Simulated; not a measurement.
# Au(100): dipole of the cell against applied field, fitted and tested on a withheld row

System: Au(100), 7 Au in the cell. Cell as run: a = 2.885, b = 2.885, c = 30.240 Å, angles 90.0, 90.0, 90.0°, 7 atoms. From the study “How Au(100) screens a field”.

Method: plane-wave DFT, PBE, built-in PAW; screening of a field by a metal slab. The program's warnings: xc potential rough in thin density. The atoms are held at bulk positions with the tabulated experimental lattice constant.

Results; the value marked ? is withheld:

| applied field (V/Å) | dipole of the cell (e·Å) |
| --- | --- |
| -0.2 | -0.1391 |
| -0.1 | -0.0696 |
| -0.05 | -0.0348 |
| 0 | 0.0000 |
| 0.05 | 0.0348 |
| 0.1 | 0.0696 |
| 0.2 | ? |
| 0.4 | 0.2783 |

Q: Fit the rows given and predict the dipole of the cell at applied field = 0.2 V/Å.

**Law.** In a weak field the induced dipole is proportional to the field, so the points should lie on a straight line whose intercept is the permanent dipole. In symbols, p = c0 + c1 F, with dipole of the cell in e·Å.

**Fit.** Least squares on 7 rows: the means are 0.0285714 for F and 0.0198857 for the value; the sums about the means are Sxx = 0.219286 and Sxy = 0.152563. So c1 = Sxy/Sxx = 0.695726 and c0 = 0.0198857 − c1 × 0.0285714 = 7.8176e-6.

| applied field (V/Å) | computed | fit | computed − fit |
| --- | --- | --- | --- |
| -0.2 | -0.1391 | -0.13914 | 0.00004 |
| -0.1 | -0.0696 | -0.06956 | -0.00004 |
| -0.05 | -0.0348 | -0.03478 | -0.00002 |
| 0 | 0.0000 | 0.00001 | -0.00001 |
| 0.05 | 0.0348 | 0.03479 | 0.00001 |
| 0.1 | 0.0696 | 0.06958 | 0.00002 |
| 0.4 | 0.2783 | 0.27830 | 0.00000 |

The slope, 0.696 e Å²/V, is the response of the cell; times 14.40 eV Å it is a polarisability volume α of 10 Å³. Over the cell's area of 8.323 Å², 4πα/A = 15.1 Å, which in a slab model is d (1 − 1/ε).

**Prediction.** At applied field = 0.2 V/Å the law predicts 0.13915 e·Å. The computed value is 0.1391 e·Å, within one unit of its last digit of the prediction. The row lies between fitted rows, so this is an interpolation. The miss is of the size of the rounding of the printed values.

Wall times in the study that this comes from, which may hold more runs than are used here (SCF, PBE, Au, 7 atoms, k-mesh 18×18×1, cutoff 420 eV): 8 runs, 71 to 77 s each, on 4 threads of Arm Neoverse N1, shared host.

[Hosts, paths, dates, database ids (printed as entryN), source tags and the programs' standing remarks are cut or masked in the printed files.]

[Maps of the electrostatic potential energy from the program leave out the sawtooth potential of an applied field or a dipole correction, so their vacuum need not be flat; planar profiles and work functions include it.]
